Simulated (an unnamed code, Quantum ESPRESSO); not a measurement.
# honeycomb GaAs, 1 layer: biaxial strain by an ASE script, part 2 of 2

How do the band edges of honeycomb GaAs, 1 layer move against the vacuum when the sheet is stretched?

Quantum ESPRESSO 7.5; plane-wave DFT, PBE, GBRV ultrasoft pseudopotentials; geometry by the unnamed code with PAW datasets.

So far. Step 2 (Geometry from the unnamed code): Little changed from the start: no atom moved by 0.005 Å and no cell edge by 0.1 %.

## Step 3: Running the series

Under ESM bc1 levels count from the vacuum, or from the mean of the two vacuum levels where the sheet has a dipole, so band edges at unlike strains can be compared.

Level of this step: plane-wave DFT, PBE, GBRV ultrasoft pseudopotentials (Quantum ESPRESSO 7.5).

Input file run.py:

```python
import json
import numpy as np
from ase import Atoms
from ase.calculators.espresso import Espresso, EspressoProfile

profile = EspressoProfile(command='mpirun -n 2 pw.x -nk 2', pseudo_dir='../pseudo')
pseudopotentials = {'As': 'as_pbe_v1.uspp.F.UPF', 'Ga': 'ga_pbe_v1.4.uspp.F.UPF'}
system = {'ecutwfc': 40, 'ecutrho': 200, 'occupations': 'smearing', 'smearing': 'fd', 'degauss': 0.002}


def calculator(name, kpts, **extra):
    data = dict(control=dict(tprnfor=True, verbosity='high', disk_io='none'),
                system=system | extra,
                electrons=dict(conv_thr=1e-09, mixing_beta=0.4, mixing_mode='plain',
                               electron_maxstep=100))
    return Espresso(profile=profile, directory=name, pseudopotentials=pseudopotentials, kpts=kpts, input_data=data)


def centre(atoms):
    z = atoms.positions[:, 2]
    atoms.positions[:, 2] -= (z.max() + z.min()) / 2  # ESM wants the slab about z = 0
    return atoms

sheet = Atoms(
    ['As', 'Ga'],
    scaled_positions=[
        [0.6666666667, 0.3333333333, 0.4813934663],
        [0.3333333333, 0.6666666667, 0.5186065337]],
    cell=[
        [4.046419313988, 0.000000000000, 0.000000000000],
        [-2.023209656994, 3.504301920277, 0.000000000000],
        [0.000000000000, 0.000000000000, 15.580000000000]],
    pbc=True)

rows = []
for strain in [-0.03, -0.015, 0.0, 0.015, 0.03]:
    atoms = sheet.copy()
    atoms.set_cell(sheet.cell.array * [[1 + strain], [1 + strain], [1]], scale_atoms=True)
    atoms = centre(atoms)
    atoms.calc = calculator(f's{strain:+.3f}', (12, 12, 1), assume_isolated='esm', esm_bc='bc1', nbnd=16)
    energy = atoms.get_potential_energy()
    levels = np.array([atoms.calc.get_eigenvalues(kpt=i) for i in range(len(atoms.calc.get_ibz_k_points()))])
    top, bottom = levels[:, 11].max(), levels[:, 12].min()
    direct = (levels[:, 12] - levels[:, 11]).min()
    rows.append([strain, energy, top, bottom, direct])
    print(f'strain {strain:+.3f}: E = {energy:.5f} eV, valence top {top:.3f}, conduction bottom {bottom:.3f}, '
          f'gap {bottom - top:.3f}, least direct gap {direct:.3f} eV')

x, energy, top, bottom, direct = np.array(rows).T
area = np.linalg.norm(np.cross(*sheet.cell[:2]))
stiffness = np.polyfit(x, energy, 2)[0] / area * 16.0218  # C11 + C12, heights clamped
print(f'valence and conduction edges move by {np.polyfit(x, top, 1)[0]:.2f} and {np.polyfit(x, bottom, 1)[0]:.2f} eV per unit biaxial strain')
print(f'C11 + C12 with clamped heights: {stiffness:.1f} N/m')
json.dump(dict(rows=rows, stiffness=stiffness), open('result.json', 'w'))
```

The run is started by

```bash
$ OMP_NUM_THREADS=1 python run.py
```

The log of the run:

```text
strain -0.030: E = -6198.75404 eV, valence top -5.140, conduction bottom -3.451, gap 1.689, least direct gap 1.689 eV
strain -0.015: E = -6198.80560 eV, valence top -5.175, conduction bottom -3.779, gap 1.396, least direct gap 1.458 eV
strain +0.000: E = -6198.82286 eV, valence top -5.181, conduction bottom -4.084, gap 1.096, least direct gap 1.237 eV
strain +0.015: E = -6198.81095 eV, valence top -5.183, conduction bottom -4.360, gap 0.823, least direct gap 1.032 eV
strain +0.030: E = -6198.77428 eV, valence top -5.182, conduction bottom -4.604, gap 0.578, least direct gap 0.847 eV
valence and conduction edges move by -0.62 and -19.25 eV per unit biaxial strain
C11 + C12 with clamped heights: 73.8 N/m
```

The input that ASE wrote for the first run, and its log:

```
&CONTROL
   verbosity        = 'high'
   tprnfor          = .true.
   disk_io          = 'none'
   pseudo_dir       = '../pseudo'
/
&SYSTEM
   nbnd             = 16
   ecutwfc          = 40
   ecutrho          = 200
   occupations      = 'smearing'
   degauss          = 0.002
   smearing         = 'fd'
   assume_isolated  = 'esm'
   esm_bc           = 'bc1'
   ntyp             = 2
   nat              = 2
   ibrav            = 0
/
&ELECTRONS
   electron_maxstep = 100
   conv_thr         = 1e-09
   mixing_mode      = 'plain'
   mixing_beta      = 0.4
/
&IONS
/
&CELL
/
&FCP
/
&RISM
/
ATOMIC_SPECIES
As 74.921595 as_pbe_v1.uspp.F.UPF
Ga 69.723 ga_pbe_v1.4.uspp.F.UPF

K_POINTS automatic
12 12 1  0 0 0

CELL_PARAMETERS angstrom
3.92502673456836 0.00000000000000 0.00000000000000
-1.96251336728418 3.39917286266869 0.00000000000000
0.00000000000000 0.00000000000000 15.58000000000000

ATOMIC_POSITIONS angstrom
As 1.9625133675 1.1330576208 -0.2898897950  
Ga -0.0000000002 2.2661152419 0.2898897950
```

```text
Program PWSCF v.7.5 starts
[citation notice left out]

     Parallel version (MPI & OpenMP), running on       2 processor cores
     Number of MPI processes:                 2
     Threads/MPI process:                     1

     MPI processes distributed on     1 nodes
[... 1 line left out ...]

Warning: card &CELL ignored
Warning: card &FCP ignored
Warning: card &RISM ignored

     Current dimensions of program PWSCF are:
     Max number of different atomic species (ntypx) = 10
     Max number of k-points (npk) =  40000
     Max angular momentum in pseudopotentials (lmaxx) =  4
     Message from routine setup:
     using ibrav=0 with symmetry is DISCOURAGED, use correct ibrav instead

     K-points division:     npool     =       2
     Subspace diagonalization in iterative solution of the eigenvalue problem:
     a serial algorithm will be used

     G-vector sticks info
     --------------------
     sticks:   dense  smooth     PW     G-vecs:    dense   smooth      PW
     Sum         757     595    187                67045    47909    7691

     Using Slab Decomposition

     bravais-lattice index     =            0
     lattice parameter (alat)  =       7.4172  a.u.
     unit-cell volume          =    1402.7489 (a.u.)^3
     number of atoms/cell      =            2
     number of atomic types    =            2
     number of electrons       =        24.00
     number of Kohn-Sham states=           16
     kinetic-energy cutoff     =      40.0000  Ry
     charge density cutoff     =     200.0000  Ry
     scf convergence threshold =      1.0E-09
     mixing beta               =       0.4000
     number of iterations used =            8  plain     mixing
     Exchange-correlation=  SLA  PW   PBX  PBC
                           (   1   4   3   4   0   0   0)

     Effective Screening Medium Method
     =================================
     Boundary Conditions: Vacuum-Slab-Vacuum
     total charge in unit cell        =   0.0000
     grid points for fit at edges     =        4

[... 10 lines left out ...]
     PseudoPot. # 1 for As read from file:
     ../pseudo/as_pbe_v1.uspp.F.UPF
     Pseudo is Ultrasoft + core correction, Zval =  5.0
     Generated by new atomic code, or converted to UPF format
     Using radial grid of  875 points,  6 beta functions with:
                l(1) =   0
                l(2) =   0
                l(3) =   1
                l(4) =   1
                l(5) =   2
                l(6) =   2
     Q(r) pseudized with  8 coefficients,  rinner =    1.300   1.300   1.300
                                                       1.300   1.300

     PseudoPot. # 2 for Ga read from file:
     ../pseudo/ga_pbe_v1.4.uspp.F.UPF
     Pseudo is Ultrasoft + core correction, Zval = 19.0
     Generated by new atomic code, or converted to UPF format
     Using radial grid of  871 points,  6 beta functions with:
                l(1) =   0
[... 403 lines left out ...]
     estimated scf accuracy    <          1.5E-09 Ry

     iteration # 15     ecut=    40.00 Ry     beta= 0.40
[... 1 line left out ...]

[... 1 line left out ...]
------------------
     c_bands:  1 eigenvalues not converged
[... 1 line left out ...]

     negative rho (up, down):  3.142E-04 0.000E+00

[... 1 line left out ...]

     End of self-consistent calculation

          k = 0.0000 0.0000 0.0000 (  6053 PWs)   bands (ev):

   -99.1084 -99.0070 -99.0070 -19.5542 -19.4668 -19.4668 -19.3935 -19.3935
   -16.5600  -7.7568  -5.1398  -5.1398  -3.4509  -1.7555   0.1172   0.1172

     occupation numbers
     1.0000   1.0000   1.0000   1.0000   1.0000   1.0000   1.0000   1.0000
     1.0000   1.0000   1.0000   1.0000   0.0000   0.0000   0.0000   0.0000

[... 108 lines left out ...]

     the Fermi energy is    -4.2331 ev

!    total energy              =    -455.60005811 Ry
     estimated scf accuracy    <          4.5E-10 Ry
     smearing contrib. (-TS)   =      -0.00000000 Ry
     internal energy E=F+TS    =    -455.60005811 Ry

     The total energy is F=E-TS. E is the sum of the following terms:
     one-electron contribution =    -215.85372205 Ry
     hartree contribution      =     105.36685086 Ry
     xc contribution           =     -80.08150649 Ry
     ewald contribution        =    -265.03168043 Ry

     convergence has been achieved in  15 iterations

     negative rho (up, down):  3.142E-04 0.000E+00

     Forces acting on atoms (cartesian axes, Ry/au):

     atom    1 type  1   force =     0.00000000    0.00000000   -0.00947162
     atom    2 type  2   force =     0.00000000    0.00000000    0.00943889
     The non-local contrib.  to forces
     atom    1 type  1   force =     0.00000000    0.00000000   -0.27281520
     atom    2 type  2   force =     0.00000000    0.00000000    0.18344938
     The ionic contribution  to forces
     atom    1 type  1   force =    -0.00000000    0.00000000  -11.04654735
     atom    2 type  2   force =     0.00000000   -0.00000000   11.04654735
     The local contribution  to forces
     atom    1 type  1   force =    -0.00000000    0.00000000   11.33901969
     atom    2 type  2   force =     0.00000022   -0.00000013  -11.21575490
     The core correction contribution to forces
     atom    1 type  1   force =     0.00000000   -0.00000000   -0.02912712
     atom    2 type  2   force =     0.00000000   -0.00000000   -0.00474344
     The Hubbard contrib.    to forces
     atom    1 type  1   force =     0.00000000    0.00000000    0.00000000
     atom    2 type  2   force =     0.00000000    0.00000000    0.00000000
     The SCF correction term to forces
     atom    1 type  1   force =    -0.00000000    0.00000000   -0.00000164
     atom    2 type  2   force =     0.00000000   -0.00000000   -0.00005950

     Total force =     0.013372     Total SCF correction =     0.000060
     Message from routine punch:
     Nothing written, as per user request (disk_io='none')

[... 1 line left out ...]

[... 1 line left out ...]

[... 1 line left out ...]

[... 3 lines left out ...]

[... 1 line left out ...]

[... 2 lines left out ...]

[... 1 line left out ...]

[... 1 line left out ...]

=------------------------------------------------------------------------------=
   JOB DONE.
=------------------------------------------------------------------------------=
```

Read from the output:

| Item | Value |
| --- | --- |
| biaxial stiffness | 73.76 N/m |

Band edge from the vacuum level against biaxial strain:

```
biaxial strain (%)  valence top (eV)  conduction bottom (eV)
             -3.00             -5.14                   -3.45
             -1.50             -5.18                   -3.78
              0.00             -5.18                   -4.08
              1.50             -5.18                   -4.36
              3.00             -5.18                   -4.60
```

Table of gap by biaxial strain:

```
biaxial strain (%)  on the mesh (eV)  least direct (eV)
             -3.00              1.69               1.69
             -1.50              1.40               1.46
              0.00              1.10               1.24
              1.50             0.823               1.03
              3.00             0.578              0.847
```

The energy over the lowest by biaxial strain:

```
biaxial strain (%)  energy over the lowest (meV)
             -3.00                          68.8
             -1.50                          17.3
              0.00                             0
              1.50                          11.9
              3.00                          48.6
```

## Step 4: The script: RPBE, GBRV ultrasoft

Level of this step: plane-wave DFT, RPBE, GBRV ultrasoft pseudopotentials made under PBE (Quantum ESPRESSO 7.5). input_dft overrides the functional of the files.

run.py is the input of step 3 with these lines changed:

```diff
@@ -7,3 +7,3 @@
 pseudopotentials = {'As': 'as_pbe_v1.uspp.F.UPF', 'Ga': 'ga_pbe_v1.4.uspp.F.UPF'}
-system = {'ecutwfc': 40, 'ecutrho': 200, 'occupations': 'smearing', 'smearing': 'fd', 'degauss': 0.002}
+system = {'ecutwfc': 40, 'ecutrho': 200, 'input_dft': 'rpbe', 'occupations': 'smearing', 'smearing': 'fd', 'degauss': 0.002}
```

The run is started by

```bash
$ OMP_NUM_THREADS=1 python run.py
```

The log of the run:

```text
strain -0.030: E = -6201.29250 eV, valence top -5.035, conduction bottom -3.254, gap 1.781, least direct gap 1.781 eV
strain -0.015: E = -6201.36390 eV, valence top -5.076, conduction bottom -3.582, gap 1.494, least direct gap 1.551 eV
strain +0.000: E = -6201.40006 eV, valence top -5.081, conduction bottom -3.889, gap 1.193, least direct gap 1.329 eV
strain +0.015: E = -6201.40614 eV, valence top -5.083, conduction bottom -4.168, gap 0.916, least direct gap 1.122 eV
strain +0.030: E = -6201.38660 eV, valence top -5.083, conduction bottom -4.416, gap 0.667, least direct gap 0.934 eV
valence and conduction edges move by -0.70 and -19.40 eV per unit biaxial strain
C11 + C12 with clamped heights: 76.0 N/m
```

Read from the output:

| Item | Value |
| --- | --- |
| biaxial stiffness | 76.02 N/m |

The band edge from the vacuum level by biaxial strain:

```
biaxial strain (%)  valence top (eV)  conduction bottom (eV)
             -3.00             -5.03                   -3.25
             -1.50             -5.08                   -3.58
              0.00             -5.08                   -3.89
              1.50             -5.08                   -4.17
              3.00             -5.08                   -4.42
```

Table of gap by biaxial strain:

```
biaxial strain (%)  on the mesh (eV)  least direct (eV)
             -3.00              1.78               1.78
             -1.50              1.49               1.55
              0.00              1.19               1.33
              1.50             0.916               1.12
              3.00             0.667              0.934
```

Energy over the lowest against biaxial strain:

```
biaxial strain (%)  energy over the lowest (meV)
             -3.00                           114
             -1.50                          42.2
              0.00                          6.09
              1.50                             0
              3.00                          19.5
```

## Step 5: The script, with ecutwcf = 40

Another try, with an input changed as a hurried user might.

Level of this step: plane-wave DFT, PBE, GBRV ultrasoft pseudopotentials (Quantum ESPRESSO 7.5).

run.py is the input of step 3 with these lines changed:

```diff
@@ -7,3 +7,3 @@
 pseudopotentials = {'As': 'as_pbe_v1.uspp.F.UPF', 'Ga': 'ga_pbe_v1.4.uspp.F.UPF'}
-system = {'ecutwfc': 40, 'ecutrho': 200, 'occupations': 'smearing', 'smearing': 'fd', 'degauss': 0.002}
+system = {'ecutwfc': 40, 'ecutrho': 200, 'occupations': 'smearing', 'smearing': 'fd', 'degauss': 0.002, 'ecutwcf': 40}
 
@@ -14,3 +14,3 @@
                 electrons=dict(conv_thr=1e-09, mixing_beta=0.4, mixing_mode='plain',
-                               electron_maxstep=100))
+                               electron_maxstep=60))
     return Espresso(profile=profile, directory=name, pseudopotentials=pseudopotentials, kpts=kpts, input_data=data)
@@ -35,3 +35,3 @@
 rows = []
-for strain in [-0.03, -0.015, 0.0, 0.015, 0.03]:
+for strain in [-0.03, -0.015, 0.0]:
     atoms = sheet.copy()
```

The run is started by

```bash
$ OMP_NUM_THREADS=1 python run.py
```

The log of the run:

```text
subprocess.CalledProcessError: the calculator's command failed
```

The input that ASE wrote for the run that failed, and its log:

```
&CONTROL
   verbosity        = 'high'
   tprnfor          = .true.
   disk_io          = 'none'
   pseudo_dir       = '../pseudo'
/
&SYSTEM
   nbnd             = 16
   ecutwfc          = 40
   ecutrho          = 200
   occupations      = 'smearing'
   degauss          = 0.002
   smearing         = 'fd'
   assume_isolated  = 'esm'
   esm_bc           = 'bc1'
   ecutwcf          = 40
   ntyp             = 2
   nat              = 2
   ibrav            = 0
/
&ELECTRONS
   electron_maxstep = 60
   conv_thr         = 1e-09
   mixing_mode      = 'plain'
   mixing_beta      = 0.4
/
&IONS
/
&CELL
/
&FCP
/
&RISM
/
ATOMIC_SPECIES
As 74.921595 as_pbe_v1.uspp.F.UPF
Ga 69.723 ga_pbe_v1.4.uspp.F.UPF

K_POINTS automatic
12 12 1  0 0 0

CELL_PARAMETERS angstrom
3.92502673456836 0.00000000000000 0.00000000000000
-1.96251336728418 3.39917286266869 0.00000000000000
0.00000000000000 0.00000000000000 15.58000000000000

ATOMIC_POSITIONS angstrom
As 1.9625133675 1.1330576208 -0.2898897950  
Ga -0.0000000002 2.2661152419 0.2898897950
```

```text
Program PWSCF v.7.5 starts
[citation notice left out]

     Parallel version (MPI & OpenMP), running on       2 processor cores
     Number of MPI processes:                 2
     Threads/MPI process:                     1

     MPI processes distributed on     1 nodes
[... 1 line left out ...]

 %%%%%%%%%%%%%%%%%%%%%%%%%%%%%%%%%%%%%%%%%%%%%%%%%%%%%%%%%%%%%%%%%%%%%%%%%%%%%%
     Error in routine  read_namelists (1):
      bad line in namelist &system: "   ecutwcf          = 40" (error could be in the previous line)
 %%%%%%%%%%%%%%%%%%%%%%%%%%%%%%%%%%%%%%%%%%%%%%%%%%%%%%%%%%%%%%%%%%%%%%%%%%%%%%

     stopping ...
```

The input was rejected at the start.

A key was misspelt on purpose.

The namelist reader stops at a key that the namelist doesn't hold; the line has to be put right or, where the proper key already stands in the input, deleted.

## Step 6: Worked from the printed numbers

Under equal strain ε in the plane, E = A (C11 + C12) ε². From the points at ±1.5 %: d²E/dε² = (17.26 + 11.91 − 2 × 0.00) meV / 0.015² = 130 eV, and 130/(2 × 14.180 Å²) × 16.02 = 73 N/m.

## Step 7: Summary of results

| Item | Value |
| --- | --- |
| C11 + C12, heights clamped, PBE, GBRV ultrasoft | 74 N/m |
| gap on the mesh at zero strain, PBE, GBRV ultrasoft | 1.10 eV |
| valence top below the mean of the two vacuum levels at zero strain, PBE, GBRV ultrasoft | 5.18 eV |
| shift of the valence top per unit biaxial strain, PBE, GBRV ultrasoft | -0.6 eV |
| shift of the conduction bottom per unit biaxial strain, PBE, GBRV ultrasoft | -19.3 eV |
| C11 + C12, heights clamped, RPBE, GBRV ultrasoft (made under PBE) | 76 N/m |
| gap on the mesh at zero strain, RPBE, GBRV ultrasoft (made under PBE) | 1.19 eV |
| valence top below the mean of the two vacuum levels at zero strain, RPBE, GBRV ultrasoft (made under PBE) | 5.08 eV |
| shift of the valence top per unit biaxial strain, RPBE, GBRV ultrasoft (made under PBE) | -0.7 eV |
| shift of the conduction bottom per unit biaxial strain, RPBE, GBRV ultrasoft (made under PBE) | -19.4 eV |

In words: The sheet's biaxial stiffness comes to 74 N/m and its gap at zero strain to 1.10 eV (PBE, GBRV ultrasoft). From −3 % to +3 % the gap on the mesh goes from 1.69 to 0.58 eV; it is direct at some strains and indirect at others. Heights are clamped under strain, which makes a sheet with several atomic planes too stiff. Zero strain is the PBE cell; under RPBE the energy is lowest near +1.1 %, so its stiffness is taken away from its own minimum. Semilocal gaps are too small. The sheet carries a dipole, so the two faces have unlike vacuum levels and the zero lies between them. Spin-orbit coupling is left out; depending on the atoms that carry the levels of interest, it can split and shift them by tens to hundreds of meV.

[Logs are printed without paths, hosts, clocks, repeated set-up lines and the standing remarks that a program may print on its own settings, such as how far it seeks lower states.]

[Hosts, paths, dates, database ids (printed as entryN), source tags and the programs' standing remarks are cut or masked in the printed files.]

[Maps of the electrostatic potential energy from the unnamed code leave out the sawtooth potential of an applied field or a dipole correction, so their vacuum need not be flat; planar profiles and work functions include it.]
